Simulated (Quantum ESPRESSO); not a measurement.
# Au (Gold): electron-phonon coupling, part 2 of 3

How strong is the electron-phonon coupling in Au (Gold)?

Quantum ESPRESSO 7.5; DFT PBE, scalar-relativistic, plane waves, GBRV ultrasoft pseudopotentials.

So far. Step 2 (A probe with smearing): No gap opens on this mesh, so smearing is kept; the start stands at 11 GPa. Step 4 (Ground state): The cell stands at 0.12 GPa, close enough for phonons. The relaxed cell has a = 4.153 Å (conventional setting).

The database entry behind the starting cell differs from later determinations by our own check (0.1 to 0.3 % short, probably kX units), so it need not match the best structure at ambient conditions.

## Step 7: Linear response on the mesh

Linear response treats each wavevector in the unit cell, with no supercell; the 4×4×4 mesh fixes the range of the force constants to be had. The change of the potential is kept for the electron-phonon matrix elements.

ph.in

```
phonons
&INPUTPH
  prefix          = 'x'
  outdir          = './tmp'
  fildyn          = 'x.dyn'
  tr2_ph          = 1.0d-18
  alpha_mix(1)    = 0.4
  nmix_ph         = 8
  ldisp           = .true.
  nq1             = 4
  nq2             = 4
  nq3             = 4
  electron_phonon = 'interpolated'
  fildvscf        = 'dvscf'
  el_ph_sigma     = 0.005
  el_ph_nsigma    = 10
/
```

On the command line:

```sh
OMP_NUM_THREADS=1 mpirun -n 4 ph.x -nk 4 -in ph.in > ph.out
```

Numbers of over 12 decimals in the logs are rounded to 6 here.

Log:

```text
[banners, grids, parts of the stress and lines that vanish by symmetry left out]
[banner, memory and clock lines left out]
Program PHONON v.7.5

     ./tmp/x.save/

     IMPORTANT: XC functional enforced from input :
     Exchange-correlation= PBE
                           (   1   4   3   4   0   0   0)
     Any further DFT definition will be discarded
     Please, verify this is what you really want

     G-vector sticks info

     Reading collected, re-writing distributed wavefunctions in ./tmp/

     Dynamical matrices for ( 4, 4, 4)  uniform grid of q-points
     (   8 q-points):
       N         xq(1)         xq(2)         xq(3)
       1   0.000000000   0.000000000   0.000000000
       2   0.176776695   0.176776695  -0.176776695
[...]
Number and degeneracy of irreps per q-point
       N         xq(1)         xq(2)         xq(3)   N irreps
       1   0.000000000   0.000000000   0.000000000       1
        3
       2   0.176776695   0.176776695  -0.176776695       2
        1   2
[...]
1   2
[...]
1   2
[...]
No degeneracy
[...]
No degeneracy
       7  -0.707106781   0.000000000   0.000000000       2
        1   2
       8  -0.707106781   0.353553391   0.000000000       2
        1   2

     Saving dvscf to file. Distribute only q points, not irreducible representations.

     Calculation of q =    0.0000000   0.0000000   0.0000000

     phonons

     bravais-lattice index     =            0
     lattice parameter (alat)  =       5.5495  a.u.
     unit-cell volume          =     120.8504 (a.u.)^3
     number of atoms/cell      =            1
     number of atomic types    =            1
     kinetic-energy cut-off    =      40.0000  Ry
     charge density cut-off    =     240.0000  Ry
     convergence threshold     =      1.0E-18
     beta                      =       0.4000
     number of iterations used =            8
     Exchange-correlation= PBE
                           (   1   4   3   4   0   0   0)

     celldm(1)=    5.54951  celldm(2)=    0.00000  celldm(3)=    0.00000
     celldm(4)=    0.00000  celldm(5)=    0.00000  celldm(6)=    0.00000

     crystal axes: (cart. coord. in units of alat)
               a(1) = (  0.0000  0.7071  0.7071 )
               a(2) = (  0.7071  0.0000  0.7071 )
               a(3) = (  0.7071  0.7071  0.0000 )

     reciprocal axes: (cart. coord. in units 2 pi/alat)
               b(1) = ( -0.7071  0.7071  0.7071 )
               b(2) = (  0.7071 -0.7071  0.7071 )
               b(3) = (  0.7071  0.7071 -0.7071 )

     Atoms inside the unit cell:

     Cartesian axes

     site n.  atom      mass           positions (alat units)
        1  Au    196.9666   tau(    1) = (    0.00000    0.00000    0.00000  )

     Computing dynamical matrix for
                    q = (   0.0000000   0.0000000   0.0000000 )

     49 Sym.Ops. (with q -> -q+G )

     G cutoff =  187.2235  (   7631 G-vectors)     FFT grid: ( 27, 27, 27)
     G cutoff =  124.8157  (   4111 G-vectors)  smooth grid: ( 24, 24, 24)

     number of k points=   145  Marzari-Vanderbilt smearing, width (Ry)=  0.0200

     PseudoPot. # 1 for Au read from file:
     ./pseudo/Au.upf
     Pseudo is Ultrasoft + core correction, Zval = 11.0

     Mode symmetry, O_h (m-3m)  point group:

     Atomic displacements:
     There are    1 irreducible representations

     Representation     1      3 modes -  To be done

     Alpha used in Ewald sum =   2.5000

     Representation #   1 modes #   1   2   3

     Self-consistent Calculation
      iter #   1   av.it.:   6.6
      thresh= 1.000E-02 alpha_mix =  0.400 |ddv_scf|^2 =  2.060E-06
      iter #   2   av.it.:  10.9
      thresh= 1.435E-04 alpha_mix =  0.400 |ddv_scf|^2 =  1.502E-07
[...]
End of self-consistent calculation

     Convergence has been achieved

     Number of q in the star =    1
     List of q in the star:
[...]
Diagonalizing the dynamical matrix

     q = (    0.000000000   0.000000000   0.000000000 )

 **************************************************************************
     freq (    1) =      -0.034499 [THz] =      -1.150763 [cm-1]
     freq (    2) =      -0.034499 [THz] =      -1.150763 [cm-1]
     freq (    3) =      -0.034499 [THz] =      -1.150763 [cm-1]
 **************************************************************************

     Mode symmetry, O_h (m-3m)  point group:

     freq (   1-   3) =         -1.2  [cm-1]   --> T_1u G_15  G_4- I
     Electron-phonon interaction  ...

     [... narrower broadenings left out ...]
     Gaussian Broadening:   0.020 Ry, ngauss=   0
     DOS =  1.977006 states/spin/Ry/Unit Cell at Ef= 14.534671 eV
     lambda(    1)=  0.0000   gamma=    0.00 GHz
     lambda(    2)=  0.0000   gamma=    0.00 GHz
     lambda(    3)=  0.0000   gamma=    0.00 GHz
     [... wider broadenings left out ...]

     Number of q in the star =    1
     List of q in the star:
[...]
Calculation of q =    0.1767767   0.1767767  -0.1767767
     [... set-up and bands at k+q left out ...]

     Mode symmetry, C_3v (3m)   point group:

     Atomic displacements:
     There are    2 irreducible representations

     Representation     1      1 modes -  To be done

[...]
Message from routine init_vloc:
     Interpolation table for Vloc re-allocated

     Alpha used in Ewald sum =   2.5000

     Representation #   1 mode #   1

     Self-consistent Calculation

[...]
[... iterations left out ...]
[...]
End of self-consistent calculation

     Convergence has been achieved

     Representation #   2 modes #   2   3

[...]
[... iterations left out ...]
[...]
Convergence has been achieved

[...]
Diagonalizing the dynamical matrix

     q = (    0.176776695   0.176776695  -0.176776695 )

[...]
freq (    1) =       1.030070 [THz] =      34.359439 [cm-1]
     freq (    2) =       1.030070 [THz] =      34.359439 [cm-1]
     freq (    3) =       2.858030 [THz] =      95.333630 [cm-1]
[...]
Mode symmetry, C_3v (3m)   point group:

     freq (   1-   2) =         34.4  [cm-1]   --> E    L_3
     freq (   3-   3) =         95.3  [cm-1]   --> A_1  L_1
     Electron-phonon interaction  ...

     [... narrower broadenings left out ...]
     Gaussian Broadening:   0.020 Ry, ngauss=   0
     DOS =  1.977006 states/spin/Ry/Unit Cell at Ef= 14.534671 eV
     lambda(    1)=  0.0533   gamma=    0.11 GHz
     lambda(    2)=  0.0549   gamma=    0.11 GHz
     lambda(    3)=  0.0432   gamma=    0.67 GHz
     [... wider broadenings left out ...]

[...]
[... set-up and bands at k+q left out ...]

     Mode symmetry, D_3d (-3m)  point group:

[...]
Representation #   1 mode #   1

[...]
Convergence has been achieved

     Representation #   2 modes #   2   3

[...]
Convergence has been achieved

[...]
q = (   -0.353553391  -0.353553391   0.353553391 )

[...]
freq (    1) =       1.632299 [THz] =      54.447640 [cm-1]
     freq (    2) =       1.632299 [THz] =      54.447640 [cm-1]
     freq (    3) =       4.163051 [THz] =     138.864436 [cm-1]
[...]
Mode symmetry, D_3d (-3m)  point group:

     freq (   1-   2) =         54.4  [cm-1]   --> E_u  L_3'
     freq (   3-   3) =        138.9  [cm-1]   --> A_2u L_2'
[...]
lambda(    1)=  0.0293   gamma=    0.15 GHz
     lambda(    2)=  0.0293   gamma=    0.15 GHz
     lambda(    3)=  0.0277   gamma=    0.91 GHz
[...]
Mode symmetry, C_4v (4mm)  point group:

[...]
Convergence has been achieved

     Representation #   2 modes #   2   3

[...]
Convergence has been achieved

[...]
q = (    0.353553391   0.000000000   0.000000000 )

[...]
freq (    1) =       1.495719 [THz] =      49.891813 [cm-1]
     freq (    2) =       1.495719 [THz] =      49.891813 [cm-1]
     freq (    3) =       2.999007 [THz] =     100.036099 [cm-1]
[...]
Mode symmetry, C_4v (4mm)  point group:

     freq (   1-   2) =         49.9  [cm-1]   --> E    G_5 D_5
     freq (   3-   3) =        100.0  [cm-1]   --> A_1  G_1 D_1
[...]
lambda(    1)=  0.0417   gamma=    0.18 GHz
     lambda(    2)=  0.0428   gamma=    0.18 GHz
     lambda(    3)=  0.0587   gamma=    1.00 GHz
[...]
Mode symmetry, C_s (m)     point group:

[...]
Convergence has been achieved

[...]
Convergence has been achieved

[...]
Convergence has been achieved

[...]
q = (   -0.176776695  -0.530330086   0.530330086 )

[...]
freq (    1) =       1.916721 [THz] =      63.934929 [cm-1]
     freq (    2) =       2.336607 [THz] =      77.940820 [cm-1]
     freq (    3) =       3.749517 [THz] =     125.070409 [cm-1]
[...]
Mode symmetry, C_s (m)     point group:

     freq (   1-   1) =         63.9  [cm-1]   --> A''
     freq (   2-   2) =         77.9  [cm-1]   --> A'
     freq (   3-   3) =        125.1  [cm-1]   --> A'
[...]
lambda(    1)=  0.0970   gamma=    0.67 GHz
     lambda(    2)=  0.1048   gamma=    1.08 GHz
     lambda(    3)=  0.0277   gamma=    0.74 GHz
[...]
Mode symmetry, C_2v (mm2)  point group:

[...]
Convergence has been achieved

[...]
Convergence has been achieved

[...]
Convergence has been achieved

[...]
q = (    0.000000000  -0.353553391   0.353553391 )

[...]
freq (    1) =       1.514327 [THz] =      50.512496 [cm-1]
     freq (    2) =       2.318804 [THz] =      77.346975 [cm-1]
     freq (    3) =       3.508748 [THz] =     117.039219 [cm-1]
[...]
Mode symmetry, C_2v (mm2)  point group:

     freq (   1-   1) =         50.5  [cm-1]   --> B_1  D_3  S_3
     freq (   2-   2) =         77.3  [cm-1]   --> B_2  D_4  S_4
     freq (   3-   3) =        117.0  [cm-1]   --> A_1  D_1  S_1
[...]
lambda(    1)=  0.0514   gamma=    0.22 GHz
     lambda(    2)=  0.0916   gamma=    0.93 GHz
     lambda(    3)=  0.0502   gamma=    1.17 GHz
[...]
Calculation of q =   -0.7071068   0.0000000   0.0000000
     [... set-up and bands at k+q left out ...]

     Mode symmetry, D_4h(4/mmm) point group:

     Atomic displacements:
     There are    2 irreducible representations

[...]
Alpha used in Ewald sum =   2.5000

     Representation #   1 mode #   1

[...]
Convergence has been achieved

     Representation #   2 modes #   2   3

[...]
Convergence has been achieved

[...]
Diagonalizing the dynamical matrix

     q = (   -0.707106781   0.000000000   0.000000000 )

[...]
freq (    1) =       2.321301 [THz] =      77.430251 [cm-1]
     freq (    2) =       2.321301 [THz] =      77.430251 [cm-1]
     freq (    3) =       4.056211 [THz] =     135.300625 [cm-1]
[...]
Mode symmetry, D_4h(4/mmm) point group:

     freq (   1-   2) =         77.4  [cm-1]   --> E_u  X_5' M_5'
     freq (   3-   3) =        135.3  [cm-1]   --> A_2u X_4' M_4'
     Electron-phonon interaction  ...

     [... narrower broadenings left out ...]
     Gaussian Broadening:   0.020 Ry, ngauss=   0
     DOS =  1.977006 states/spin/Ry/Unit Cell at Ef= 14.534671 eV
     lambda(    1)=  0.0279   gamma=    0.28 GHz
     lambda(    2)=  0.0322   gamma=    0.33 GHz
     lambda(    3)=  0.0406   gamma=    1.26 GHz
     [... wider broadenings left out ...]

[...]
Calculation of q =   -0.7071068   0.3535534   0.0000000
     [... set-up and bands at k+q left out ...]

     Mode symmetry, D_2d (-42m) point group:

     Atomic displacements:
     There are    2 irreducible representations

     Representation     1      1 modes -  To be done

     Representation     2      2 modes -  To be done

     Alpha used in Ewald sum =   2.5000

     Representation #   1 mode #   1

     Self-consistent Calculation

[...]
[... iterations left out ...]
[...]
End of self-consistent calculation

     Convergence has been achieved

     Representation #   2 modes #   2   3

     Self-consistent Calculation

      iter #   1   av.it.:   7.3
      thresh= 1.000E-02 alpha_mix =  0.400 |ddv_scf|^2 =  6.792E-05

      [... iterations left out ...]
      iter #  10   av.it.:  11.0
      thresh= 7.894E-10 alpha_mix =  0.400 |ddv_scf|^2 =  2.720E-19

     End of self-consistent calculation

     Convergence has been achieved

     Number of q in the star =    6
     List of q in the star:
[...]
Diagonalizing the dynamical matrix

     q = (   -0.707106781   0.353553391   0.000000000 )

 **************************************************************************
     freq (    1) =       2.241138 [THz] =      74.756332 [cm-1]
     freq (    2) =       3.179358 [THz] =     106.051976 [cm-1]
     freq (    3) =       3.179358 [THz] =     106.051976 [cm-1]
 **************************************************************************

     Mode symmetry, D_2d (-42m) point group:

     freq (   1-   1) =         74.8  [cm-1]   --> B_2  X_3  W_2
     freq (   2-   3) =        106.1  [cm-1]   --> E    X_5  W_3
     Electron-phonon interaction  ...

     [... narrower broadenings left out ...]
     Gaussian Broadening:   0.020 Ry, ngauss=   0
     DOS =  1.977006 states/spin/Ry/Unit Cell at Ef= 14.534671 eV
     lambda(    1)=  0.1573   gamma=    1.49 GHz
     lambda(    2)=  0.0649   gamma=    1.24 GHz
     lambda(    3)=  0.0665   gamma=    1.27 GHz
     [... wider broadenings left out ...]

     Number of q in the star =    6
     List of q in the star:
[...]
5   0.353553391   0.000000000  -0.707106781
          6  -0.353553391  -0.000000000   0.707106781


[key lines of the parts left out:]
the Fermi energy is    14.4699 ev
```

Run time: 26 min. Hardware: 4 MPI ranks of Arm Neoverse V2, shared host; 1.7 h of CPU time.

This step gave:

```yaml
largest_acoustic_frequency_at_the_zone_centre_before_the_sum_rule: -1.15 cm⁻¹
lowest_mode_on_the_q_mesh_acoustic_ones_at_the_zone_centre_apart: 34.36 cm⁻¹
```

Frequencies (cm⁻¹) at each irreducible wavevector; negative means imaginary. Frequencies by wavevector:

| q (fractions) | star | mode 1 | mode 2 | mode 3 |
| --- | --- | --- | --- | --- |
| 0 0 0 | 1 | -1.15 | -1.15 | -1.15 |
| 0 0 0.25 | 8 | 34.36 | 34.36 | 95.33 |
| 0 0 -0.5 | 4 | 54.45 | 54.45 | 138.9 |
| 0 0.25 0.25 | 6 | 49.89 | 49.89 | 100 |
| 0 0.25 -0.5 | 24 | 63.93 | 77.94 | 125.1 |
| 0 0.25 -0.25 | 12 | 50.51 | 77.35 | 117 |
| 0 -0.5 -0.5 | 3 | 77.43 | 77.43 | 135.3 |
| 0.25 -0.5 -0.25 | 6 | 74.76 | 106 | 106 |

Couplings of single modes at a Gaussian broadening of 0.02 Ry, as ph.x prints them; it sets λ to zero for modes under 20 cm⁻¹. Mode couplings:

| q (fractions) | mode | frequency (cm⁻¹) | λ | linewidth γ (GHz) |
| --- | --- | --- | --- | --- |
| 0 0 0.25 | 1 | 34.36 | 0.0533 | 0.11 |
| 0 0 0.25 | 2 | 34.36 | 0.0549 | 0.11 |
| 0 0 0.25 | 3 | 95.33 | 0.0432 | 0.67 |
| 0 0 -0.5 | 1 | 54.45 | 0.0293 | 0.15 |
| 0 0 -0.5 | 2 | 54.45 | 0.0293 | 0.15 |
| 0 0 -0.5 | 3 | 138.9 | 0.0277 | 0.91 |
| 0 0.25 0.25 | 1 | 49.89 | 0.0417 | 0.18 |
| 0 0.25 0.25 | 2 | 49.89 | 0.0428 | 0.18 |
| 0 0.25 0.25 | 3 | 100 | 0.0587 | 1 |
| 0 0.25 -0.5 | 1 | 63.93 | 0.097 | 0.67 |
| 0 0.25 -0.5 | 2 | 77.94 | 0.1048 | 1.08 |
| 0 0.25 -0.5 | 3 | 125.1 | 0.0277 | 0.74 |
| 0 0.25 -0.25 | 1 | 50.51 | 0.0514 | 0.22 |
| 0 0.25 -0.25 | 2 | 77.35 | 0.0916 | 0.93 |
| 0 0.25 -0.25 | 3 | 117 | 0.0502 | 1.17 |
| 0 -0.5 -0.5 | 1 | 77.43 | 0.0279 | 0.28 |
| 0 -0.5 -0.5 | 2 | 77.43 | 0.0322 | 0.33 |
| 0 -0.5 -0.5 | 3 | 135.3 | 0.0406 | 1.26 |
| 0.25 -0.5 -0.25 | 1 | 74.76 | 0.1573 | 1.49 |
| 0.25 -0.5 -0.25 | 2 | 106 | 0.0649 | 1.24 |
| 0.25 -0.5 -0.25 | 3 | 106 | 0.0665 | 1.27 |

The acoustic modes at Γ come out as far as 1.1 cm⁻¹ from zero, where they should vanish, a small numerical error.

## Step 8: Fourier transform to real space

The dynamical matrices of the mesh are Fourier-transformed to force constants in real space.

q2r.in

```
&INPUT
  fildyn = 'x.dyn'
  zasr   = 'crystal'
  flfrc  = 'x.fc'
  la2F   = .true.
/
```

On the command line:

```sh
q2r.x < q2r.in > q2r.out
```

Log:

```text
[banners, grids, parts of the stress and lines that vanish by symmetry left out]
[banner, memory and clock lines left out]
Program Q2R v.7.5

  reading grid info from file x.dyn0

  reading force constants from file x.dyn1
  Dielectric Tensor not found
  nqs=            1
 q=   0.00000000  0.00000000  0.00000000
  reading force constants from file x.dyn2
  nqs=            8
 q=   0.17677670  0.17677670 -0.17677670
[...]
reading force constants from file x.dyn7
  nqs=            3
[...]
reading force constants from file x.dyn8
  nqs=            6
[...]
q=   0.35355339  0.00000000 -0.70710678
 q=  -0.35355339 -0.00000000  0.70710678

      q-space grid ok, #points =   64

      fft-check success (sum of imaginary terms < 10^-12)

   Preparing gamma for a2F

 Broadening =      0.005
      q-space grid ok, #points =   64

      fft-check success (sum of imaginary terms < 10^-12)

 Broadening =      0.010
[...]
Broadening =      0.045
      q-space grid ok, #points =   64

      fft-check success (sum of imaginary terms < 10^-12)

 Broadening =      0.050
      q-space grid ok, #points =   64

      fft-check success (sum of imaginary terms < 10^-12)
```

Run time: 0.49 s. Hardware: 1 thread.

## Step 9: Interpolated phonon bands

From the force constants any wavevector is cheap; points of the mesh come back as solved, but for the sum rule and, in polar crystals, the LO-TO term at Γ; the rest is interpolation.

matdyn.in

```
&INPUT
  asr              = 'crystal'
  flfrc            = 'x.fc'
  flfrq            = 'x.freq'
  flvec            = 'x.modes'
  q_in_band_form   = .true.
  q_in_cryst_coord = .true.
/
8
  0.0000000   0.0000000   0.0000000  12  ! GAMMA
  0.5000000  -0.0000000   0.5000000  12  ! X
  0.6250000   0.2500000   0.6250000   1  ! U
  0.3750000   0.3750000   0.7500000  12  ! K
  0.0000000   0.0000000   0.0000000  12  ! GAMMA
  0.5000000   0.5000000   0.5000000  12  ! L
  0.5000000   0.2500000   0.7500000  12  ! W
  0.5000000  -0.0000000   0.5000000   1  ! X
```

On the command line:

```sh
matdyn.x -in matdyn.in > matdyn.out
```

Log:

```text
[banner, memory and clock lines left out]
Program MATDYN v.7.5

 mass for atomic type   1 not given; uses mass from file x.fc
 Norm of the difference between old and new effective charges:    0.000000

 Norm of the difference between old and new force-constants:   4.27384e-06

     Message from routine matdyn:
     Z* not found in file x.fc, TO-LO splitting at q=0 will be absent!
     Message from routine matdyn:
     Z* not found in file x.fc, TO-LO splitting at q=0 will be absent!

Note: The following floating-point exceptions are signalling: IEEE_UNDERFLOW_FLAG
```

It took 0.48 s on 1 thread.

This step gave:

```yaml
lowest_frequency_on_the_path: 0 cm⁻¹
mean_frequency: 80.6 cm⁻¹
debye_temperature_second_moment: 160 K
logarithmic_mean_frequency: 74.3 cm⁻¹
```

Matdyn.x, sum rule crystal. Phonon branches along the path, in cm⁻¹:

| point | branch 1 | branch 2 | branch 3 |
| --- | --- | --- | --- |
| Γ | 0 | 0 | 0 |
| halfway | 50 | 50 | 100 |
| X | 77 | 77 | 135 |
| halfway | 75 | 83 | 131 |
| U | 69 | 97 | 118 |
| jump to K | 69 | 97 | 118 |
| halfway | 39 | 55 | 105 |
| Γ | 0 | 0 | 0 |
| halfway | 34 | 34 | 95 |
| L | 54 | 54 | 139 |
| halfway | 61 | 81 | 126 |
| W | 75 | 106 | 106 |
| halfway | 76 | 86 | 127 |
| X | 77 | 77 | 135 |

The phonon branches as a text plot (rows in cm⁻¹):

```
    136 |           ***                         *****           *
    130 |          *   **                            *        **
    124 |         *                            *      *      *
    119 |        *       *   **               *        *    *
    113 |       *           *  *                        *
    107 |                 **    *            *           ***
    101 |      *            *                           ** *
     95 |                *       *          *          *    *
     90 |     *         *    *                               *
     84 |              *                   *                  *
     78 |           ****      *   *                   *      ****
     72 |    *    **    **                           *   ****
     67 |        *        **   *          *            **
     61 |                   *      *               ****
     55 |   *   *            *  *                ****
     49 |      *              *          *     **
     43 |     *                * *  *         *
     38 |  *                    *            *
     32 |    *                   **     *   *
     26 |   *                     **       *
     20 | *                        * **   *
     14 |  *                        *    *
      9 | *                          ** *
      3 |*                             *
         Γ           X  U|K            Γ         L        W     X
```

Lowest modes at the softest wavevector of the mesh; phase exp(i q.(R + tau)). Modes at q = (0.000, 0.000, 0.250):

| mode | frequency (cm⁻¹) |
| --- | --- |
| 1 | 34.4 |
| 2 | 34.4 |
| 3 | 95.3 |

Displacements in mode 2 (34.4 cm⁻¹), the largest set to 1, in the home cell:
```
Au1 0.43 0.57 1.00
```

Displacements in mode 3 (95.3 cm⁻¹), the largest set to 1, in the home cell:
```
Au1 -1.00 -1.00  1.00
```

Force constants by pair (phonopy on the run's constants); pairs near half the supercell's span include their periodic images. Pair force constants, by row:

| atom | neighbour | distance (Å) | third of the trace (eV/Å²) | along the pair's line (eV/Å²) |
| --- | --- | --- | --- | --- |
| Au1 | itself | 0 | 5.387 | – |
| Au1 | Au | 2.937 | -0.4297 | -1.819 |
| Au1 | Au | 4.153 | -0.0481 | -0.2335 |
| Au1 | Au | 5.086 | -0.0155 | -0.0399 |
| Au1 | Au | 5.873 | 0.0629 | 0.201 |
| Au1 | Au | 6.567 | 0.0035 | 0.0016 |
| Au1 | Au | 7.193 | -0.006 | -0.006 |

Harmonic mean-square displacement, third of the trace. Mean-square displacements:

| T (K) | Au1 U_eq (Å²) |
| --- | --- |
| 0 | 0.00128 |
| 100 | 0.00382 |
| 300 | 0.01093 |
| 600 | 0.02176 |

Mode patterns, pair constants, displacements and means over the zone were worked out by phonopy from the force constants of q2r.x.

All branches are real along the path.

[end of part 2 of 3]

[Host names and launcher messages were left out of these logs when they were recorded.]

[Logs are printed without paths, hosts, clocks, repeated set-up lines and the standing remarks that a program may print on its own settings, such as how far it seeks lower states.]

[Hosts, paths, dates, database ids (printed as entryN), source tags and the programs' standing remarks are cut or masked in the printed files.]
